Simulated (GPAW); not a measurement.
## Core-hole calculation of the Te K edge in TiTe2 (P-3m1)

What does one-electron theory with a core hole give for the Te K edge of TiTe2 (P-3m1)?

Main program and level: GPAW 26.7.0; X-ray absorption from dipole matrix elements to empty bands, plane-wave PAW PBE.

Most raw output is cut from this account.

### Step 1. The structure

Symmetry: P-3m1, No. 164, trigonal system. Conventional cell: a = 3.777 Å, b = 3.777 Å, c = 6.498 Å, α = 90.00°, β = 90.00°, γ = 120.00°. Te has 3 Ti at 2.77 Å nearest. Ti has 6 Te at 2.77 Å nearest. Farther neighbours and most contacts between anions are not listed.

Structure file:

```cif
data_structure
_symmetry_space_group_name_H-M 'P-3m1'
_symmetry_Int_Tables_number 164
_cell_length_a 3.7770
_cell_length_b 3.7770
_cell_length_c 6.4980
_cell_angle_alpha 90.000
_cell_angle_beta 90.000
_cell_angle_gamma 120.000
_cell_volume 80.28
loop_
_atom_site_label
_atom_site_type_symbol
_atom_site_symmetry_multiplicity
_atom_site_Wyckoff_symbol
_atom_site_fract_x
_atom_site_fract_y
_atom_site_fract_z
_atom_site_occupancy
Te1 Te 2 d 0.33333 0.66667 0.73720 1
Ti1 Ti 1 a 0.00000 0.00000 0.00000 1
```

### Step 2. The field without a hole

The ground state comes first: it tells whether the system has a gap, which decides how the excited electron is treated.

The input, scf.py:

```python
import numpy as np
from ase import Atoms
from ase.parallel import parprint, paropen
from gpaw import GPAW, PW, FermiDirac, Mixer, MixerDif, setup_paths
from gpaw.test import gen
setup_paths.insert(0, '.')
gen('Te', name='nch1s', xcname='PBE', corehole=(1, 0, 0), write_xml=True)
from gpaw.mpi import world
world.barrier()

atoms = Atoms('Te2Ti',
    cell=[[3.777, 0, 0],
     [-1.8885, 3.27097795, 0],
     [0, 0, 6.498]],
    scaled_positions=[[0.33333333, 0.66666667, 0.7372],
     [0.66666667, 0.33333333, 0.2628],
     [0, 0, 0]],
    pbc=True)
atoms.calc = calc = GPAW(legacy_gpaw=True, mode=PW(430, force_complex_dtype=True), xc='PBE', setups={0: 'nch1s'},
    kpts={'size': (8, 8, 4), 'gamma': True}, occupations=FermiDirac(0.05),
    charge=0, mixer=Mixer(0.1, 5, 50), maxiter=150,
    convergence={'density': 0.0001, 'eigenstates': 1e-6}, txt='scf.txt')
energy = atoms.get_potential_energy() + calc.get_reference_energy()
ef = calc.get_fermi_level()
out = dict(energy=energy, fermi=ef, forces=atoms.get_forces().tolist())
parprint(f'all-electron energy {energy:.4f} eV, Fermi level {ef:.4f} eV')
ev = np.array([[calc.get_eigenvalues(k, s) for k in range(len(calc.get_ibz_k_points()))] for s in range(calc.get_number_of_spins())])
out['homo'], out['lumo'], out['counts'] = ev[ev < ef].max(), ev[ev > ef].min(), sorted(set((ev < ef).sum((0, 2)).tolist()))
out['filled'] = (ev[:, 0] < ef).sum(1).tolist()
import json
with paropen('out.json', 'w') as f:
    json.dump(out, f)
```

Started as:

```
OMP_NUM_THREADS=1 mpirun -n 4 gpaw python scf.py
```

Elapsed: 7.8 s, on 4 MPI ranks of Intel Xeon Platinum 8559C (Emerald Rapids), shared host; peak memory 0.18 GiB; 30 s of CPU time.

The mesh shows no gap, so the system is treated as a metal and the core electron is put at the Fermi level (neutral cell).

### Step 3. Spectrum without a core hole, Te atom 1

Without a hole the spectrum is the empty density of states of the right symmetry on the absorber, weighted by matrix elements. It needs only the small cell and serves as the baseline. The data set with a hole of occupation 0 only carries the core orbital.

The absorber has 3 Ti at 2.77 Å (pyramidal, site symmetry 3m).

The input, xas.py:

```python
import numpy as np
from ase import Atoms
from ase.parallel import parprint, paropen
from gpaw import GPAW, PW, FermiDirac, Mixer, MixerDif, setup_paths
from gpaw.test import gen
setup_paths.insert(0, '.')
gen('Te', name='nch1s', xcname='PBE', corehole=(1, 0, 0), write_xml=True)
from gpaw.mpi import world
world.barrier()

atoms = Atoms('Te2Ti',
    cell=[[3.777, 0, 0],
     [-1.8885, 3.27097795, 0],
     [0, 0, 6.498]],
    scaled_positions=[[0.33333333, 0.66666667, 0.7372],
     [0.66666667, 0.33333333, 0.2628],
     [0, 0, 0]],
    pbc=True)
atoms.calc = calc = GPAW(legacy_gpaw=True, mode=PW(430, force_complex_dtype=True), xc='PBE', setups={0: 'nch1s'},
    kpts={'size': (10, 10, 5), 'gamma': True}, occupations=FermiDirac(0.1),
    charge=0, mixer=Mixer(0.1, 5, 50), maxiter=150,
    convergence={'density': 0.0001, 'eigenstates': 1e-6}, txt='scf.txt')
energy = atoms.get_potential_energy() + calc.get_reference_energy()
ef = calc.get_fermi_level()
out = dict(energy=energy, fermi=ef, forces=atoms.get_forces().tolist())
parprint(f'all-electron energy {energy:.4f} eV, Fermi level {ef:.4f} eV')
ev = np.array([[calc.get_eigenvalues(k, s) for k in range(len(calc.get_ibz_k_points()))] for s in range(calc.get_number_of_spins())])
out['homo'], out['lumo'], out['counts'] = ev[ev < ef].max(), ev[ev > ef].min(), sorted(set((ev < ef).sum((0, 2)).tolist()))
out['filled'] = (ev[:, 0] < ef).sum(1).tolist()

from ase.units import Ha
from gpaw.xas import dipole_matrix_elements
nb = int(calc.get_number_of_electrons() / 2) + 56
top, nb = nb, nb + 8 + nb // 12
nscf = calc.fixed_density(kpts={'size': (7, 7, 4), 'gamma': True}, nbands=nb,
    convergence={'bands': top, 'eigenstates': 5e-3}, maxiter=60, txt='nscf.txt')
cell = atoms.cell.array
ops = [cell.T @ U.T @ np.linalg.inv(cell.T) for U in nscf.wfs.kd.symmetry.op_scc]
E = np.arange(-25, 34, 0.1)
fwhm = np.interp(E, [4, 25], [9.89, 9.89])
Y, X, zero, highest = 0, 0, 1e9, 1e9
for spin in range(nscf.get_number_of_spins()):
    wfs = nscf.wfs
    mine = wfs.bd.get_slice()  # this rank's bands
    A = dipole_matrix_elements(wfs.setups[0])
    eps = np.zeros((wfs.kd.nibzkpts, nb))
    d = np.zeros((3, A.shape[1], wfs.kd.nibzkpts, nb), complex)
    for kpt in wfs.kpt_u:
        if kpt.s == spin and 0 in kpt.P_ani:
            eps[kpt.k, mine] = kpt.eps_n * Ha
            d[:, :, kpt.k, mine] = (kpt.weight * wfs.nspins / 2) ** 0.5 * np.inner(A, kpt.P_ani[0])
    world.sum(eps)
    world.sum(d)
    T = np.einsum('amkn,bmkn->abkn', d, d.conj()).real
    T = sum(np.einsum('ai,ijkn,bj->abkn', R, T, R) for R in ops) / len(ops)
    empty = eps > ef
    zero, highest = min(zero, eps[empty].min()), min(highest, eps[:, top - 1].min())
    lines = [(eps, T, empty)] if spin == 0 else lines + [(eps, T, empty)]
for eps, T, empty in lines:
    f = np.einsum('aakn->akn', T).reshape(3, -1)
    x = eps.ravel() - zero
    w = np.interp(x, E, fwhm) / 2.35482
    g = np.exp(-0.5 * ((E[:, None] - x) / w) ** 2) / (w * (2 * np.pi) ** 0.5)
    Y = Y + (f * empty.ravel()) @ g.T
    X = X + (f * ~empty.ravel()) @ g.T
out.update(E=E.round(2).tolist(), xas=Y.tolist(), xes=X.tolist(), zero=zero, valid=highest - zero, nk=len(eps), nb=nb)
for i in range(0, len(E), 10):
    parprint(f'{E[i]:7.2f}', *(f'{v:10.3e}' for v in Y[:, i]))
import json
with paropen('out.json', 'w') as f:
    json.dump(out, f)
```

Started as:

```
OMP_NUM_THREADS=1 mpirun -n 4 gpaw python xas.py
```

It took 16 s on 4 MPI ranks; peak memory 0.24 GiB.

The Te K spectrum, Te atom 1, no core hole (energy from the lowest empty level; intensity scaled to a mean of 1 over the first 20 eV; polarised curves are means over the symmetry-equivalent atoms):

| E (eV) | isotropic | ε ⊥ c | ε ∥ c |
| --- | --- | --- | --- |
| -2.0 | 0.39 | 0.41 | 0.36 |
| -1.0 | 0.49 | 0.51 | 0.45 |
| 0.0 | 0.59 | 0.61 | 0.55 |
| 1.0 | 0.69 | 0.71 | 0.65 |
| 2.0 | 0.77 | 0.79 | 0.74 |
| 3.0 | 0.85 | 0.86 | 0.82 |
| 4.0 | 0.91 | 0.91 | 0.90 |
| 5.0 | 0.96 | 0.96 | 0.96 |
| 6.0 | 1.00 | 1.00 | 1.01 |
| 7.0 | 1.04 | 1.03 | 1.05 |
| 8.0 | 1.07 | 1.07 | 1.09 |
| 9.0 | 1.10 | 1.10 | 1.12 |
| 10.0 | 1.12 | 1.12 | 1.13 |
| 11.0 | 1.14 | 1.14 | 1.14 |
| 12.0 | 1.14 | 1.15 | 1.13 |
| 13.0 | 1.13 | 1.14 | 1.12 |
| 14.0 | 1.12 | 1.13 | 1.10 |
| 15.0 | 1.09 | 1.10 | 1.06 |
| 16.0 | 1.06 | 1.07 | 1.03 |
| 17.0 | 1.02 | 1.03 | 1.00 |
| 18.0 | 0.99 | 1.00 | 0.98 |
| 19.0 | 0.97 | 0.97 | 0.96 |
| 20.0 | 0.95 | 0.95 | 0.96 |
| 21.0 | 0.95 | 0.94 | 0.97 |
| 22.0 | 0.96 | 0.94 | 0.99 |
| 23.0 | 0.97 | 0.95 | 1.01 |
| 24.0 | 0.99 | 0.97 | 1.03 |
| 25.0 | 1.02 | 1.00 | 1.06 |
| 26.0 | 1.04 | 1.03 | 1.08 |
| 27.0 | 1.07 | 1.06 | 1.09 |
| 28.0 | 1.09 | 1.08 | 1.10 |
| 29.0 | 1.11 | 1.11 | 1.10 |
| 30.0 | 1.11 | 1.12 | 1.10 |
| 31.0 | 1.12 | 1.13 | 1.09 |
| 32.0 | 1.11 | 1.12 | 1.08 |

Main maxima below 28 eV (height): 11.8 eV (1.14). A K edge sees empty p states on the absorber.

The same matrix elements for filled bands give the Te K emission of Te atom 1 (ground-state approximation; energy from the lowest empty level, largest value 1):

```csv
E (eV),emission
-24.00,0.00
-23.25,0.00
-22.50,0.00
-21.75,0.00
-21.00,0.00
-20.25,0.00
-19.50,0.00
-18.75,0.00
-18.00,0.00
-17.25,0.00
-16.50,0.01
-15.75,0.01
-15.00,0.02
-14.25,0.03
-13.50,0.04
-12.75,0.07
-12.00,0.10
-11.25,0.14
-10.50,0.19
-9.75,0.25
-9.00,0.33
-8.25,0.41
-7.50,0.51
-6.75,0.61
-6.00,0.72
-5.25,0.81
-4.50,0.89
-3.75,0.95
-3.00,0.99
-2.25,1.00
-1.50,0.98
-0.75,0.93
0.00,0.86
0.75,0.77
1.50,0.67
2.25,0.57
3.00,0.47
```

Emission maxima: -2.4 eV (1.00).

### Step 4. Supercell without a hole, the energy reference

The photon energy needs a difference of total energies, so the cell and mesh of the coming hole run are first run without a hole.

Changes to scf.py since step 2:

```diff
@@ -10,12 +10,18 @@
 
-atoms = Atoms('Te2Ti',
-    cell=[[3.777, 0, 0],
-     [-1.8885, 3.27097795, 0],
-     [0, 0, 6.498]],
-    scaled_positions=[[0.33333333, 0.66666667, 0.7372],
-     [0.66666667, 0.33333333, 0.2628],
-     [0, 0, 0]],
+atoms = Atoms('Te6Ti3',
+    cell=[[0, 0, 6.498],
+     [-5.6655, 3.27097795, 0],
+     [-5.6655, -3.27097795, 0]],
+    scaled_positions=[[0.7372, 0.33333333, 0.66666667],
+     [0.7372, 0.66666667, 0],
+     [0.7372, 0, 0.33333333],
+     [0.2628, 0, 0.66666667],
+     [0.2628, 0.33333333, 0],
+     [0.2628, 0.66666667, 0.33333333],
+     [0, 0, 0],
+     [0, 0.33333333, 0.33333333],
+     [0, 0.66666667, 0.66666667]],
     pbc=True)
 atoms.calc = calc = GPAW(legacy_gpaw=True, mode=PW(430, force_complex_dtype=True), xc='PBE', setups={0: 'nch1s'},
-    kpts={'size': (8, 8, 4), 'gamma': True}, occupations=FermiDirac(0.05),
+    kpts={'size': (4, 4, 4), 'gamma': True}, occupations=FermiDirac(0.1),
     charge=0, mixer=Mixer(0.1, 5, 50), maxiter=150,
```

Started as:

```
OMP_NUM_THREADS=1 mpirun -n 4 gpaw python scf.py
```

The job ended after 24 s (4 MPI ranks; peak memory 0.27 GiB; 93 s of CPU time).

Reference energy: -1178461.590 eV with the cores included.

### Step 5. Spectrum with XCH, Te atom 1

The holes are 6.5 Å apart. In GPAW the data set carries the hole's charge, so charge=0 means a charged cell and charge=-1 a neutral one. The excited electron is kept in the cell, where it fills the lowest empty states and screens the hole. After the field has converged, empty bands are computed with the density fixed and the dipole matrix elements are summed.

Changes to xas.py since step 3:

```diff
@@ -6,3 +6,3 @@
 setup_paths.insert(0, '.')
-gen('Te', name='nch1s', xcname='PBE', corehole=(1, 0, 0), write_xml=True)
+gen('Te', name='fch1s', xcname='PBE', corehole=(1, 0, 1), write_xml=True)
 from gpaw.mpi import world
@@ -10,13 +10,19 @@
 
-atoms = Atoms('Te2Ti',
-    cell=[[3.777, 0, 0],
-     [-1.8885, 3.27097795, 0],
-     [0, 0, 6.498]],
-    scaled_positions=[[0.33333333, 0.66666667, 0.7372],
-     [0.66666667, 0.33333333, 0.2628],
-     [0, 0, 0]],
+atoms = Atoms('Te6Ti3',
+    cell=[[0, 0, 6.498],
+     [-5.6655, 3.27097795, 0],
+     [-5.6655, -3.27097795, 0]],
+    scaled_positions=[[0.7372, 0.33333333, 0.66666667],
+     [0.7372, 0.66666667, 0],
+     [0.7372, 0, 0.33333333],
+     [0.2628, 0, 0.66666667],
+     [0.2628, 0.33333333, 0],
+     [0.2628, 0.66666667, 0.33333333],
+     [0, 0, 0],
+     [0, 0.33333333, 0.33333333],
+     [0, 0.66666667, 0.66666667]],
     pbc=True)
-atoms.calc = calc = GPAW(legacy_gpaw=True, mode=PW(430, force_complex_dtype=True), xc='PBE', setups={0: 'nch1s'},
-    kpts={'size': (10, 10, 5), 'gamma': True}, occupations=FermiDirac(0.1),
-    charge=0, mixer=Mixer(0.1, 5, 50), maxiter=150,
+atoms.calc = calc = GPAW(legacy_gpaw=True, mode=PW(430, force_complex_dtype=True), xc='PBE', setups={0: 'fch1s'},
+    kpts={'size': (4, 4, 4), 'gamma': True}, occupations=FermiDirac(0.1),
+    charge=-1, mixer=Mixer(0.1, 5, 50), maxiter=150,
     convergence={'density': 0.0001, 'eigenstates': 1e-6}, txt='scf.txt')
@@ -32,5 +38,5 @@
 from gpaw.xas import dipole_matrix_elements
-nb = int(calc.get_number_of_electrons() / 2) + 56
+nb = int(calc.get_number_of_electrons() / 2) + 161
 top, nb = nb, nb + 8 + nb // 12
-nscf = calc.fixed_density(kpts={'size': (7, 7, 4), 'gamma': True}, nbands=nb,
+nscf = calc.fixed_density(kpts={'size': (4, 4, 4), 'gamma': True}, nbands=nb,
     convergence={'bands': top, 'eigenstates': 5e-3}, maxiter=60, txt='nscf.txt')
@@ -38,3 +44,3 @@
 ops = [cell.T @ U.T @ np.linalg.inv(cell.T) for U in nscf.wfs.kd.symmetry.op_scc]
-E = np.arange(-25, 34, 0.1)
+E = np.arange(-6, 34, 0.1)
 fwhm = np.interp(E, [4, 25], [9.89, 9.89])
```

Started as:

```
OMP_NUM_THREADS=1 mpirun -n 4 gpaw python xas.py
```

The job ended after 1.7 min (4 MPI ranks; peak memory 0.47 GiB).

The Te K spectrum, Te atom 1, excited-electron core hole (neutral cell) (energy from the lowest empty level; intensity scaled to a mean of 1 over the first 20 eV; polarised curves are means over the symmetry-equivalent atoms):

```
E (eV)  isotropic  ε ⊥ c  ε ∥ c
  -2.0       0.35   0.38   0.31
  -1.4       0.41   0.43   0.36
  -0.8       0.46   0.49   0.42
  -0.2       0.52   0.54   0.48
   0.4       0.58   0.60   0.54
   1.0       0.63   0.65   0.60
   1.6       0.69   0.70   0.66
   2.2       0.74   0.75   0.72
   2.8       0.79   0.79   0.78
   3.4       0.83   0.83   0.83
   4.0       0.88   0.87   0.88
   4.6       0.92   0.91   0.93
   5.2       0.96   0.95   0.97
   5.8       0.99   0.98   1.01
   6.4       1.03   1.02   1.04
   7.0       1.06   1.05   1.07
   7.6       1.08   1.08   1.10
   8.2       1.11   1.10   1.12
   8.8       1.13   1.12   1.14
   9.4       1.14   1.14   1.15
  10.0       1.16   1.16   1.15
  10.6       1.16   1.17   1.16
  11.2       1.16   1.17   1.15
  11.8       1.16   1.17   1.15
  12.4       1.15   1.16   1.13
  13.0       1.14   1.15   1.12
  13.6       1.13   1.14   1.10
  14.2       1.11   1.12   1.09
  14.8       1.09   1.10   1.07
  15.4       1.07   1.08   1.05
  16.0       1.05   1.06   1.04
  16.6       1.04   1.04   1.02
  17.2       1.02   1.03   1.01
  17.8       1.01   1.01   1.01
  18.4       1.00   1.00   1.01
  19.0       1.00   0.99   1.01
  19.6       1.00   0.99   1.02
  20.2       1.00   0.99   1.03
  20.8       1.01   0.99   1.04
  21.4       1.02   1.00   1.06
  22.0       1.03   1.01   1.07
  22.6       1.05   1.03   1.09
  23.2       1.06   1.04   1.11
  23.8       1.08   1.06   1.13
  24.4       1.10   1.08   1.14
  25.0       1.12   1.10   1.15
  25.6       1.13   1.12   1.16
  26.2       1.15   1.14   1.17
  26.8       1.16   1.16   1.17
  27.4       1.17   1.17   1.17
  28.0       1.18   1.18   1.17
  28.6       1.18   1.19   1.17
  29.2       1.18   1.20   1.16
  29.8       1.18   1.19   1.15
  30.4       1.17   1.19   1.14
  31.0       1.16   1.17   1.12
  31.6       1.14   1.16   1.10
```

Main maxima below 27 eV (height): 11.2 eV (1.16). 

### Step 6. Reference energy of the cell

The cell and mesh change for the next run, so it gets a reference energy of its own.

Changes to scf.py since step 4:

```diff
@@ -10,18 +10,12 @@
 
-atoms = Atoms('Te6Ti3',
-    cell=[[0, 0, 6.498],
-     [-5.6655, 3.27097795, 0],
-     [-5.6655, -3.27097795, 0]],
-    scaled_positions=[[0.7372, 0.33333333, 0.66666667],
-     [0.7372, 0.66666667, 0],
-     [0.7372, 0, 0.33333333],
-     [0.2628, 0, 0.66666667],
-     [0.2628, 0.33333333, 0],
-     [0.2628, 0.66666667, 0.33333333],
-     [0, 0, 0],
-     [0, 0.33333333, 0.33333333],
-     [0, 0.66666667, 0.66666667]],
+atoms = Atoms('Te2Ti',
+    cell=[[3.777, 0, 0],
+     [-1.8885, 3.27097795, 0],
+     [0, 0, 6.498]],
+    scaled_positions=[[0.33333333, 0.66666667, 0.7372],
+     [0.66666667, 0.33333333, 0.2628],
+     [0, 0, 0]],
     pbc=True)
 atoms.calc = calc = GPAW(legacy_gpaw=True, mode=PW(430, force_complex_dtype=True), xc='PBE', setups={0: 'nch1s'},
-    kpts={'size': (4, 4, 4), 'gamma': True}, occupations=FermiDirac(0.1),
+    kpts={'size': (7, 7, 4), 'gamma': True}, occupations=FermiDirac(0.1),
     charge=0, mixer=Mixer(0.1, 5, 50), maxiter=150,
```

Started as:

```
OMP_NUM_THREADS=1 mpirun -n 4 gpaw python scf.py
```

Elapsed: 6.4 s, on 4 MPI ranks; peak memory 0.18 GiB.

### Step 7. Spectrum with XCH, Te atom 1

A smaller cell brings the holes closer; here they are 3.8 Å apart.

Changed against the first core-hole run: supercell atoms from 9 to 3; the field's mesh follows (4×4×4 to 7×7×4).

Changes to xas.py since step 5:

```diff
@@ -10,18 +10,12 @@
 
-atoms = Atoms('Te6Ti3',
-    cell=[[0, 0, 6.498],
-     [-5.6655, 3.27097795, 0],
-     [-5.6655, -3.27097795, 0]],
-    scaled_positions=[[0.7372, 0.33333333, 0.66666667],
-     [0.7372, 0.66666667, 0],
-     [0.7372, 0, 0.33333333],
-     [0.2628, 0, 0.66666667],
-     [0.2628, 0.33333333, 0],
-     [0.2628, 0.66666667, 0.33333333],
-     [0, 0, 0],
-     [0, 0.33333333, 0.33333333],
-     [0, 0.66666667, 0.66666667]],
+atoms = Atoms('Te2Ti',
+    cell=[[3.777, 0, 0],
+     [-1.8885, 3.27097795, 0],
+     [0, 0, 6.498]],
+    scaled_positions=[[0.33333333, 0.66666667, 0.7372],
+     [0.66666667, 0.33333333, 0.2628],
+     [0, 0, 0]],
     pbc=True)
 atoms.calc = calc = GPAW(legacy_gpaw=True, mode=PW(430, force_complex_dtype=True), xc='PBE', setups={0: 'fch1s'},
-    kpts={'size': (4, 4, 4), 'gamma': True}, occupations=FermiDirac(0.1),
+    kpts={'size': (7, 7, 4), 'gamma': True}, occupations=FermiDirac(0.1),
     charge=-1, mixer=Mixer(0.1, 5, 50), maxiter=150,
@@ -38,5 +32,5 @@
 from gpaw.xas import dipole_matrix_elements
-nb = int(calc.get_number_of_electrons() / 2) + 161
+nb = int(calc.get_number_of_electrons() / 2) + 56
 top, nb = nb, nb + 8 + nb // 12
-nscf = calc.fixed_density(kpts={'size': (4, 4, 4), 'gamma': True}, nbands=nb,
+nscf = calc.fixed_density(kpts={'size': (7, 7, 4), 'gamma': True}, nbands=nb,
     convergence={'bands': top, 'eigenstates': 5e-3}, maxiter=60, txt='nscf.txt')
```

Started as:

```
OMP_NUM_THREADS=1 mpirun -n 4 gpaw python xas.py
```

Elapsed: 14 s, on 4 MPI ranks; peak memory 0.23 GiB.

These settings depart from the first run's and aren't meant as converged.

The scaled spectrum changes by 3 % r.m.s. The highest intensity below 24 eV goes from 11.2 eV (1.16) to 10.2 eV (1.18).

```
E (eV)  first run  this run
  -2.0       0.35      0.33
  -0.5       0.49      0.47
   1.0       0.63      0.61
   2.5       0.76      0.76
   4.0       0.88      0.89
   5.5       0.97      1.00
   7.0       1.06      1.09
   8.5       1.12      1.15
  10.0       1.16      1.18
  11.5       1.16      1.17
  13.0       1.14      1.13
  14.5       1.10      1.07
  16.0       1.05      1.02
  17.5       1.02      0.99
  19.0       1.00      0.98
  20.5       1.01      1.01
  22.0       1.03      1.05
  23.5       1.07      1.11
  25.0       1.12      1.17
  26.5       1.16      1.22
  28.0       1.18      1.23
  29.5       1.18      1.22
  31.0       1.16      1.18
```

(Part 1 of 2 ends here.)

[Logs are printed without paths, hosts, clocks, repeated set-up lines and the standing remarks that a program may print on its own settings, such as how far it seeks lower states.]

[Hosts, paths, dates, database ids (printed as entryN), source tags and the programs' standing remarks are cut or masked in the printed files.]

[Lists of maxima count a maximum above −3 eV only where it reaches 4 % of the highest in the window and stands out from its surroundings by 2 % of it (1.5 % where it reaches 55 %); shoulders and weaker maxima are passed over, and of the rest the first, up to two pre-edge ones and the few strongest are named.]
